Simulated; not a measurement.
# Te2Pd monolayer (2H): modes against uniaxial strain along the armchair direction, normal to a, with the width clamped, part 2 of 3

Wanted: the shifts of the zone-centre modes of Te2Pd monolayer (2H) with strain.

DFT LDA, scalar-relativistic, plane waves, PAW; PAW set soft_1.

So far: Set-up; A rough relaxation first; Relaxation.

## (4) Tight relaxation

Phonons need small forces and stress, so the relaxation is finished with tight tolerances on 15×15×1 k points.

input.yaml

```yaml
crystal:
  lattice:
    - [3.7464627595, 0.0, 0.0]
    - [-1.8732313797, 3.244531924, 0.0]
    - [0.0, 0.0, 31.0]
  atoms:
    - { symbol: Pd, position: [0.3333333333, 0.6666666667, 0.3225806452] }
    - { symbol: Te, position: [0.6666666667, 0.3333333333, 0.3727144473] }
    - { symbol: Te, position: [0.6666666667, 0.3333333333, 0.272446843] }
  periodic: [true, true, false]
kpoints:
  mp_grid: { grid: [15, 15, 1] }
hamiltonian:
  xc: lda
  pseudopotentials: { kind: paw, paw: { folder: soft_1 }, xc_functional: pbe }
scf:
  occupations: { method: methfessel_paxton, width: 0.2 }
output:
  forces: true
  stress: true
  eigenvalues: true
  write_density: true
  write_potential: true
  elf: true
  volumetric_format: npy
relax:
  adjacent_minimum: "off"
  f_tol: 0.001
  max_steps: 60
  cell: { stress_2d_tol: 0.002 }
```

Launch:

```bash
$ dft run input.yaml --threads 4 --pin off --max-ram 16384MiB --backend cpu --events-out ev --progress --plain --runs-dir out
```

Numbers of over 12 decimals in the logs are rounded to 6 here.

The log of the run:

```text
[...]
Crystal: 3 atoms, lattice volume = 376.821 Å³
Basis set: ecut = 420 eV, 7399 PW (Γ)
Bands: 30, of which v1, the nominal top of the filled ones, is band 25 counted from 1 (24 counted from 0)
Symmetry: 12 space group operations
[...]
k-points: 27 of 225 (time reversal used)
[...]
° read free of the cell's end (the report's vacuum.weakly_bound_levels)
--- Relaxed structure (5 steps of the walk, 5 accepted, 1 SCFs on fresh bases) ---
[...]
cell:  # Å, volume = 377.6093 Å³
    - [3.750379, -2.8897676606336305e-11, 0]
    - [-1.875190, 3.247924, 0]
    - [0, 0, 31.0]
  atoms:
    - { symbol: Pd, position: [0.333333, 0.666667, 0.322581] }
    - { symbol: Te, position: [0.666667, 0.333333, 0.372608] }
    - { symbol: Te, position: [0.666667, 0.333333, 0.272553] }
[key lines of the parts left out:]
SCF converged after 8 iterations
Free energy (F): -20499.276199 eV
Fermi energy:    -4.515432 eV
P = ½ c Tr σ = 0.0009 N/m
```

Elapsed: 68 s, on 4 threads of Arm Neoverse V1, shared host; peak memory 0.77 GiB.

The steps of the relaxation:

| step | energy less that of the first step (eV) | largest force component (eV/Å) | volume (Å³) |
| --- | --- | --- | --- |
| 1 | 0.0000 | 0.0098 | 376.82 |
| 2 | 0.0000 | 0.0165 | 377.20 |
| 3 | 0.0000 | 0.0027 | 377.31 |
| 4 | 0.0000 | 0.0005 | 377.51 |
| 5 | 0.0000 | 0.0000 | 377.61 |
| 6* | 0.0000 | 0.0000 | 377.61 |

Relaxation steps marked * repeat the geometry before them on a plane-wave basis chosen anew for their cell, so energy and pressure can jump there.

Forces are held to the 12 operations that the run works with; a distortion that breaks them can't arise in this run.

| cell as run | before | after | change |
| --- | --- | --- | --- |
| a (Å) | 3.746 | 3.750 | +0.1 % |
| b (Å) | 3.746 | 3.750 | +0.1 % |

Final coordinates:

```xyz
3
Lattice="3.7504 0.0000 0.0000 -1.8752 3.2479 0.0000 0.0000 0.0000 31.0000" Properties=species:S:1:pos:R:3
Pd    0.0000    2.1653   10.0000
Te    1.8752    1.0826   11.5509
Te    1.8752    1.0826    8.4491
```

This step gave:

```yaml
area_per_atom: 4.06 Å²
```

Valence density in the ac plane at fractional y = 0.333, with atoms of Te within 0.2 Å of it. It is the smooth field of the valence electrons, not physical close to the nuclei.

Values in e/Å³, 24 rows by 14 columns, each cell a mean:
```
 0  0  0  0  0  0  0  0  0  0  0  0  0  0
 0  0  0  0  0  0  0  0  0  0  0  0  0  0
 0  0  0  0  0  0  0  0  0  0  0  0  0  0
 0  0  0  0  0  0  0  0  0  0  0  0  0  0
 0  0  0  0  0  0  0  0  0  0  0  0  0  0
 0  0  0  0  0  0  0  0  0  0  0  0  0  0
 0  0  0  0  0  0  0  0  0  0  0  0  0  0
 0  0  0  0  0  0  0  0  0  0  0  0  0  0
 0  0  0  0  0  0  0  0  0  0  0  0  0  0
 0  0  0  0  0  0  0  0  0  0  0  0  0  0
 0  0  0  0  0  0  0  0  0  0  0  0  0  0
 0  0  0  0  0  0  0  0  0  0  0  0  0  0
 0  0  0  0  0  0  0  0  0  0  0  0  0  0
 0  0  0  0  0  0  0  0  0  0  0  0  0  0
 0  0  0  0  0  0  1  2  4  6  5  2  1  0
 0  0  0  0  0  0  1  1  4  5  5  2  1  0
 0  0  0  0  0  0  0  0  1  1  1  1  0  0
 0  0  0  0  0  0  1  3  7 10  9  4  1  0
 0  0  0  0  0  0  0  0  0  0  0  0  0  0
 0  0  0  0  0  0  0  0  0  0  0  0  0  0
 0  0  0  0  0  0  0  0  0  0  0  0  0  0
 0  0  0  0  0  0  0  0  0  0  0  0  0  0
 0  0  0  0  0  0  0  0  0  0  0  0  0  0
 0  0  0  0  0  0  0  0  0  0  0  0  0  0
```
Columns run along a (3.8 Å), rows up along c (31.0 Å). Atoms in or near the plane, at fractional coordinates: Te at (0.67, 0.37), Te at (0.67, 0.27).

ELF in the ac plane at fractional y = 0.333, with atoms of Te within 0.2 Å of it. It is the smooth field of the valence electrons, not physical close to the nuclei.

Values, 24 rows by 14 columns, each cell a mean:
```
0.00 0.00 0.00 0.00 0.00 0.00 0.00 0.00 0.00 0.00 0.00 0.00 0.00 0.00
0.00 0.00 0.00 0.00 0.00 0.00 0.00 0.00 0.00 0.00 0.00 0.00 0.00 0.00
0.00 0.00 0.00 0.00 0.00 0.00 0.00 0.00 0.00 0.00 0.00 0.00 0.00 0.00
0.00 0.00 0.00 0.00 0.00 0.00 0.00 0.00 0.00 0.00 0.00 0.00 0.00 0.00
0.00 0.00 0.00 0.00 0.00 0.00 0.00 0.00 0.00 0.00 0.00 0.00 0.00 0.00
0.00 0.00 0.00 0.00 0.00 0.00 0.00 0.00 0.00 0.00 0.00 0.00 0.00 0.00
0.00 0.00 0.00 0.00 0.00 0.00 0.00 0.00 0.00 0.00 0.00 0.00 0.00 0.00
0.00 0.00 0.00 0.00 0.00 0.00 0.00 0.00 0.00 0.00 0.00 0.00 0.00 0.00
0.00 0.00 0.00 0.00 0.00 0.00 0.00 0.00 0.00 0.00 0.00 0.00 0.00 0.00
0.00 0.00 0.00 0.00 0.00 0.00 0.00 0.00 0.00 0.00 0.00 0.00 0.00 0.00
0.00 0.00 0.00 0.00 0.00 0.00 0.00 0.00 0.00 0.00 0.00 0.00 0.00 0.00
0.00 0.00 0.00 0.00 0.00 0.00 0.00 0.00 0.00 0.00 0.00 0.00 0.00 0.00
0.01 0.00 0.00 0.00 0.01 0.01 0.02 0.03 0.04 0.05 0.04 0.04 0.03 0.02
0.15 0.06 0.03 0.04 0.11 0.25 0.40 0.49 0.55 0.57 0.56 0.52 0.44 0.32
0.51 0.27 0.14 0.20 0.42 0.60 0.59 0.50 0.38 0.33 0.35 0.45 0.56 0.62
0.39 0.29 0.23 0.26 0.35 0.43 0.43 0.36 0.26 0.23 0.24 0.32 0.41 0.45
0.28 0.25 0.25 0.26 0.27 0.32 0.36 0.37 0.35 0.33 0.34 0.37 0.37 0.34
0.53 0.33 0.19 0.26 0.46 0.57 0.50 0.34 0.17 0.12 0.14 0.27 0.45 0.55
0.30 0.12 0.05 0.08 0.22 0.44 0.59 0.66 0.68 0.68 0.68 0.67 0.62 0.52
0.03 0.01 0.01 0.01 0.02 0.04 0.08 0.12 0.15 0.16 0.16 0.13 0.10 0.06
0.00 0.00 0.00 0.00 0.00 0.00 0.00 0.00 0.00 0.00 0.00 0.00 0.00 0.00
0.00 0.00 0.00 0.00 0.00 0.00 0.00 0.00 0.00 0.00 0.00 0.00 0.00 0.00
0.00 0.00 0.00 0.00 0.00 0.00 0.00 0.00 0.00 0.00 0.00 0.00 0.00 0.00
0.00 0.00 0.00 0.00 0.00 0.00 0.00 0.00 0.00 0.00 0.00 0.00 0.00 0.00
```
Columns run along a (3.8 Å), rows up along c (31.0 Å). Atoms in or near the plane, at fractional coordinates: Te at (0.67, 0.37), Te at (0.67, 0.27).

Electrostatic potential energy in the ac plane at fractional y = 0.333, with atoms of Te within 0.2 Å of it. With pseudopotentials it is smooth inside the atoms' cores, unlike the true potential.

Values in eV, 24 rows by 14 columns, each cell a mean:
```
  0   0   0   0   0   0   0   0   0   0   0   0   0   0
  0   0   0   0   0   0   0   0   0   0   0   0   0   0
  0   0   0   0   0   0   0   0   0   0   0   0   0   0
  0   0   0   0   0   0   0   0   0   0   0   0   0   0
  0   0   0   0   0   0   0   0   0   0   0   0   0   0
  0   0   0   0   0   0   0   0   0   0   0   0   0   0
  0   0   0   0   0   0   0   0   0   0   0   0   0   0
  0   0   0   0   0   0   0   0   0   0   0   0   0   0
  0   0   0   0   0   0   0   0   0   0   0   0   0   0
  0   0   0   0   0   0   0   0   0   0   0   0   0   0
  0   0   0   0   0   0   0   0   0   0   0   0   0   0
  0   0   0   0   0   0   0   0   0   0   0   0   0   0
  0   0   0   0   0   0   0   0   0   0   0   0   0   0
  0   0   0   0   0  -1  -1  -1  -2  -2  -2  -1  -1  -1
 -4  -2  -1  -2  -3  -8 -17 -22 -18 -15 -16 -21 -20 -12
 -6  -4  -4  -4  -5  -8 -17 -22 -18 -16 -16 -21 -19 -12
 -5  -6  -7  -6  -6  -6  -9 -13 -16 -17 -16 -14 -10  -6
 -6  -3  -2  -2  -4 -11 -25 -28 -16  -9 -11 -25 -27 -17
 -1  -1  -1  -1  -1  -2  -3  -5  -7  -8  -8  -6  -4  -2
  0   0   0   0   0   0   0   0   0   0   0   0   0   0
  0   0   0   0   0   0   0   0   0   0   0   0   0   0
  0   0   0   0   0   0   0   0   0   0   0   0   0   0
  0   0   0   0   0   0   0   0   0   0   0   0   0   0
  0   0   0   0   0   0   0   0   0   0   0   0   0   0
```
Columns run along a (3.8 Å; values clipped at the 3rd and 97th percentile), rows up along c (31.0 Å). Atoms in or near the plane, at fractional coordinates: Te at (0.67, 0.37), Te at (0.67, 0.27).

The largest force component left is 0.036 meV/Å, within the tolerances set.

## (5) Zone-centre response at rest

Phonons follow from the second derivative of the energy, found here by linear response.

The modes at rest are the reference of the series.

input.yaml, the sections that differ from step 4:

```yaml
crystal:
  lattice:
    - [3.7503792358, 0.0, 0.0]
    - [-1.8751896179, 3.2479236921, 0.0]
    - [0.0, 0.0, 31.0]
  atoms:
    - { symbol: Pd, position: [0.3333333333, 0.6666666667, 0.3225806452] }
    - { symbol: Te, position: [0.6666666667, 0.3333333333, 0.3726084385] }
    - { symbol: Te, position: [0.6666666667, 0.3333333333, 0.2725528518] }
  periodic: [true, true, false]
output:
  eigenvalues: true
phonons:
  method: dfpt
# kpoints, hamiltonian, scf: as in step 4
# relax: removed
```

The log of the run:

```text
Warning: crystal.symmetry: narrowed to the stabiliser of the run's FFT grids — unitary ops 12 → 6. A phonons.method: dfpt run fills in the rows of the dynamical matrix that it does not solve by its symmetry operations, which is exact only for operations that map its FFT grids onto themselves: filled in by any other, the frequencies could depend on the order in which like atoms are typed, or, by more than the grids' own error, on where the crystal sits among the grids' points. Excluded: 6 operations. The run can therefore solve more perturbations, solve them on more k-points, or both, and cost more. [rest of the remark cut]
[...]
Crystal: 3 atoms, lattice volume = 377.609 Å³
Basis set: ecut = 420 eV, 7411 PW (Γ), exchange–correlation on 54×54×432 points (8 copies of the dense FFT grid, shifted against one another)
Bands: 30, of which v1, the nominal top of the filled ones, is band 25 counted from 1 (24 counted from 0)
Symmetry: 12 space group operations
k-points: 64 of 225 (irreducible under 2 space group operations, time reversal used)
[...]
SCF iter   1: F=—  HF=-20502.262262 eV  |F-HF|=—  |Δ(HF+E_count)|=         —  Δρ=6.16e-2  dr2=2.21e1  ethr=3.10e-3  ⟨swp⟩=16.5  Hψ=14388  notcnv=0
[...]
SCF iter  13: F=-20499.276170 eV  HF=-20499.276170 eV  |F-HF|=3.27e-11  |Δ(HF+E_count)|=  7.49e-10  S|Δr|=    0.00e0  Δρ=2.34e-8  dr2=2.64e-12  ethr=1.00e-12  ⟨swp⟩=17.7  Hψ=15486  notcnv=0
SCF 1 converged in 13 iterations: F = -20499.276170 eV  dr2 = 2.64e-12
[...]
DFPT response loops at Γ: preconditioner auto → none (partly filled bands, converged f_vac=0.766); β = 0.50; Broyden in place of MSR1
SCF converged after 13 iterations
[...]
Free energy (F): -20499.276170 eV
[...]
Internal energy: -20499.268836 eV  (E = F + TS)
E sigma→0 (E₀):  -20499.274336 eV
Entropy (-TS):   -0.007334 eV (-2.445 meV/atom)
Fermi energy:    -4.515482 eV
[...]
--- Band table (eV; the first three rows and the last of 64) ---
  k-point 0: bands = [... 21 lower, -7.1524, -5.8121, -3.3156, -3.3156, -3.1550, -3.1550, -0.9724 (-0.9727°), -0.3714, ... 1 higher]
  k-point 1: bands = [... 21 lower, -7.1737, -5.7402, -3.6924, -3.4528, -3.4515, -3.1552, -0.8265 (-0.8270°), -0.3032, ... 1 higher]
  k-point 2: bands = [... 21 lower, -7.2490, -5.5722, -4.4552, -4.0958, -3.8104, -3.1564, -0.5947 (-0.5953°), -0.1141, ... 1 higher]
  k-point 63: bands = [... 21 lower, -7.8957, -6.9074, -6.8477, -5.9304, -4.4269, -3.3414, -0.5616, 1.1490, ... 1 higher]
  ° read free of the cell's end (the report's vacuum.weakly_bound_levels)
--- Phonons (Γ-DFPT): 6 representative perturbations + reference, on 64 of 225 k-points (Σ response iterations 28) ---
  ASR residual: 3.252e-5 → 0.000e0 eV/Å²; symmetrization residual: 1.568e-5 eV/Å²
  The last average, over the group as it would stand without the narrowing to the FFT grids, took up to 5.806e-6 eV/Å² of the zone centre's force constants
  ASR residual per site (eV/Å²): 3.25e-5 1.77e-5 1.87e-5
  Γ frequencies (cm⁻¹): 0.00 0.00 0.00 97.62 97.62 149.35 157.29 158.46 158.46
  non-analytic LO–TO correction: not included (Born effective charges unavailable; polar crystals: no LO–TO splitting at Γ)
```

The job ended after 3.4 min (4 threads; peak memory 2.2 GiB).

This step gave:

| Property | Result |
| --- | --- |
| sum-rule residual before enforcement | 3.25e-5 eV/Å² |
| point group | -6m2 |
| highest optical mode at the zone centre (no LO-TO term) | 158.5 cm⁻¹ |
| lowest optical zone-centre mode | 97.62 cm⁻¹ |

Patterns of degenerate modes are one choice out of their space. The modes at Γ (shares of kinetic energy by element, %):

| mode | frequency (cm⁻¹) | symmetry | Pd % | Te % |
| --- | --- | --- | --- | --- |
| 1 | 0.0 | acoustic | 29 | 71 |
| 2 | 0.0 | acoustic | 29 | 71 |
| 3 | 0.0 | acoustic | 29 | 71 |
| 4 | 97.6 | E'' | 0 | 100 |
| 5 | 97.6 | E'' | 0 | 100 |
| 6 | 149.3 | A1' | 0 | 100 |
| 7 | 157.3 | A2'' | 71 | 29 |
| 8 | 158.5 | E' | 71 | 29 |
| 9 | 158.5 | E' | 71 | 29 |

Displacements in mode 4 (97.6 cm⁻¹), the largest set to 1:
```
Pd1  0.00  0.00  0.00
Te2 -0.27  1.00  0.00
Te3  0.27 -1.00  0.00
```

Displacements in mode 6 (149.3 cm⁻¹), the largest set to 1:
```
Pd1  0.00  0.00  0.00
Te2  0.00  0.00 -1.00
Te3  0.00  0.00  1.00
```

Before it was imposed, the acoustic sum rule was missed by 3.3e-5 eV/Å². Small misses are needed for a sound result but don't prove that mesh and cutoff are converged. The lowest optical mode is real, 97.6 cm⁻¹.

## (6) Relaxation of a member: uniaxial strain of +5 % along the armchair direction, normal to a, with the width clamped

The cell takes a uniaxial strain of +5 % along the armchair direction, normal to a, with the width clamped. The cell is held, and the atoms relax in it.

input.yaml, the sections that differ from step 5:

```yaml
crystal:
  lattice:
    - [3.7503792358, 0.0, 0.0]
    - [-1.8751896179, 3.4103198766, 0.0]
    - [0.0, 0.0, 31.0]
  atoms:
    - { symbol: Pd, position: [0.3383791099, 0.6767582198, 0.3225806452] }
    - { symbol: Te, position: [0.6641437784, 0.3282875568, 0.3709019241] }
    - { symbol: Te, position: [0.6641437784, 0.3282875568, 0.2742593663] }
  periodic: [true, true, false]
output:
  forces: true
  stress: true
  eigenvalues: true
relax:
  adjacent_minimum: "off"
  f_tol: 0.001
  max_steps: 60
# kpoints, hamiltonian, scf: as in step 5
# phonons: removed
```

The log of the run:

```text
[...]
--- Relaxed structure (5 steps of the walk, 4 accepted, 0 SCFs on fresh bases) ---
  F+E_penalty+E_count = -20499.25897664 eV   max|allowed force component| = 1.707e-5 eV/Å
  cell:  # Å, volume = 396.4898 Å³
    - [3.7503792358, 0.0, 0.0]
    - [-1.8751896179, 3.4103198766, 0.0]
    - [0.0, 0.0, 31.0]
  atoms:
    - { symbol: Pd, position: [0.339574, 0.679148, 0.3225806452] }
    - { symbol: Te, position: [0.663546, 0.327093, 0.370459] }
    - { symbol: Te, position: [0.663546, 0.327093, 0.274702] }
[key lines of the parts left out:]
SCF converged after 4 iterations
Free energy (F): -20499.258977 eV
Fermi energy:    -4.326361 eV
P = ½ c Tr σ = -0.3312 N/m
```

It took 2 min on 4 threads; peak memory 1.1 GiB; 7.8 min of CPU time.

Relaxation path:

| step | energy less that of the first step (eV) | largest force component (eV/Å) |
| --- | --- | --- |
| 1 | 0.0000 | 0.1326 |
| 2 | 0.0031 | 0.2478 |
| 3 | -0.0023 | 0.0235 |
| 4 | -0.0024 | 0.0028 |
| 5 | -0.0024 | 0.0000 |

Relaxation step 2 was tried and not accepted.

The run keeps the 4 symmetry operations that it works with, so distortions that break them were not tested.

The atoms that moved most (Å):

| atom | dx | dy | dz | length |
| --- | --- | --- | --- | --- |
| Te2 | 0.000 | -0.004 | -0.014 | 0.014 |
| Te3 | 0.000 | -0.004 | 0.014 | 0.014 |
| Pd1 | 0.000 | 0.008 | 0.000 | 0.008 |

The relaxed structure:

```xyz
3
Lattice="3.7504 0.0000 0.0000 -1.8752 3.4103 0.0000 0.0000 0.0000 31.0000" Properties=species:S:1:pos:R:3
Pd    0.0000    2.3161   10.0000
Te    1.8752    1.1155   11.4842
Te    1.8752    1.1155    8.5158
```

Numbers from this step:

```yaml
area_per_atom: 4.263 Å²
```

The largest force component left is 0.017 meV/Å.

## (7) Modes of this member: uniaxial strain of +5 % along the armchair direction, normal to a, with the width clamped

The zone-centre modes follow for uniaxial strain of +5 % along the armchair direction, normal to a, with the width clamped.

input.yaml, the sections that differ from step 6:

```yaml
crystal:
  lattice:
    - [3.7503792358, 0.0, 0.0]
    - [-1.8751896179, 3.4103198766, 0.0]
    - [0.0, 0.0, 31.0]
  atoms:
    - { symbol: Pd, position: [0.3395737581, 0.6791475163, 0.3225806452] }
    - { symbol: Te, position: [0.6635464543, 0.3270929086, 0.3704593784] }
    - { symbol: Te, position: [0.6635464543, 0.3270929086, 0.274701912] }
  periodic: [true, true, false]
output:
  eigenvalues: true
phonons:
  method: dfpt
# kpoints, hamiltonian, scf: as in step 6
# relax: removed
```

The log of the run:

```text
[...]
Crystal: 3 atoms, lattice volume = 396.490 Å³
Basis set: ecut = 420 eV, 7775 PW (Γ), exchange–correlation on 54×54×432 points (8 copies of the dense FFT grid, shifted against one another)
Bands: 30, of which v1, the nominal top of the filled ones, is band 25 counted from 1 (24 counted from 0)
Symmetry: 4 space group operations
k-points: 64 of 225 (irreducible under 2 space group operations, time reversal used)
[...]
SCF iter   1: F=—  HF=-20502.173002 eV  |F-HF|=—  |Δ(HF+E_count)|=         —  Δρ=5.99e-2  dr2=2.18e1  ethr=3.10e-3  ⟨swp⟩=16.4  Hψ=14368  notcnv=0
[...]
SCF iter  14: F=-20499.258954 eV  HF=-20499.258954 eV  |F-HF|=4.62e-10  |Δ(HF+E_count)|=   2.17e-9  S|Δr|=    0.00e0  Δρ=1.80e-8  dr2=1.10e-12  ethr=1.00e-12  ⟨swp⟩=16.5  Hψ=15444  notcnv=0
SCF 1 converged in 14 iterations: F = -20499.258954 eV  dr2 = 1.10e-12
[...]
SCF converged after 14 iterations
[...]
Free energy (F): -20499.258954 eV
[...]
Internal energy: -20499.252325 eV  (E = F + TS)
E sigma→0 (E₀):  -20499.257297 eV
Entropy (-TS):   -0.006629 eV (-2.210 meV/atom)
Fermi energy:    -4.326424 eV
[...]
--- Band table (eV; the first three rows and the last of 64) ---
  k-point 0: bands = [... 21 lower, -6.8489, -5.2766, -3.7052, -3.2423, -3.2280, -3.1668, -1.0744 (-1.0745°), -0.5074, ... 1 higher]
  k-point 1: bands = [... 21 lower, -6.8793, -5.2222, -4.0485, -3.5010, -3.3547, -3.1559, -0.8380 (-0.8383°), -0.3625, ... 1 higher]
  k-point 2: bands = [... 21 lower, -6.9826, -5.1178, -4.7362, -4.0439, -3.6883, -3.1264, -0.5585 (-0.5591°), -0.0768, ... 1 higher]
  k-point 63: bands = [... 21 lower, -7.8187, -6.6965, -6.6594, -5.9232, -4.1110, -3.0796, -0.4938, 1.2033, ... 1 higher]
  ° read free of the cell's end (the report's vacuum.weakly_bound_levels)
[...]
ASR residual: 6.970e-5 → 0.000e0 eV/Å²; symmetrization residual: 3.225e-5 eV/Å²
[...]
ASR residual per site (eV/Å²): 6.97e-5 3.14e-5 2.42e-5
  Γ frequencies (cm⁻¹): 0.00 0.00 0.00 95.91 99.18 147.90 147.94 153.83 163.12
[...]
```

It took 5.4 min on 4 threads; peak memory 2.4 GiB; 21 min of CPU time.

This step gave:

```yaml
sum_rule_residual_before_enforcement: 6.97e-5 eV/Å²
point_group: mm2
highest_optical_mode_at_the_zone_centre_no_lo_to_term: 163.1 cm⁻¹
lowest_optical_zone_centre_mode: 95.91 cm⁻¹
```

Patterns of degenerate modes are one choice out of their space. Modes at Γ, with each element's share of the kinetic energy:

| mode | frequency (cm⁻¹) | symmetry | Pd % | Te % |
| --- | --- | --- | --- | --- |
| 1 | 0.0 | acoustic | 29 | 71 |
| 2 | 0.0 | acoustic | 29 | 71 |
| 3 | 0.0 | acoustic | 29 | 71 |
| 4 | 95.9 | A2 | 0 | 100 |
| 5 | 99.2 | B1 | 1 | 99 |
| 6 | 147.9 | A1 | 0 | 100 |
| 7 | 147.9 | B1 | 70 | 30 |
| 8 | 153.8 | B2 | 71 | 29 |
| 9 | 163.1 | A1 | 70 | 30 |

The lowest optical mode is real, 95.9 cm⁻¹, and the highest lies at 163.1 cm⁻¹.

Between step 5 and this run (strain 5 %) the value for the highest optical mode at the zone centre (no LO-TO term) moves from 158 cm⁻¹ to 163 cm⁻¹ (+3 %).

[end of part 2 of 3]

[Logs are printed without paths, hosts, clocks, repeated set-up lines and the standing remarks that a program may print on its own settings, such as how far it seeks lower states.]

[Hosts, paths, dates, database ids (printed as entryN), source tags and the programs' standing remarks are cut or masked in the printed files.]
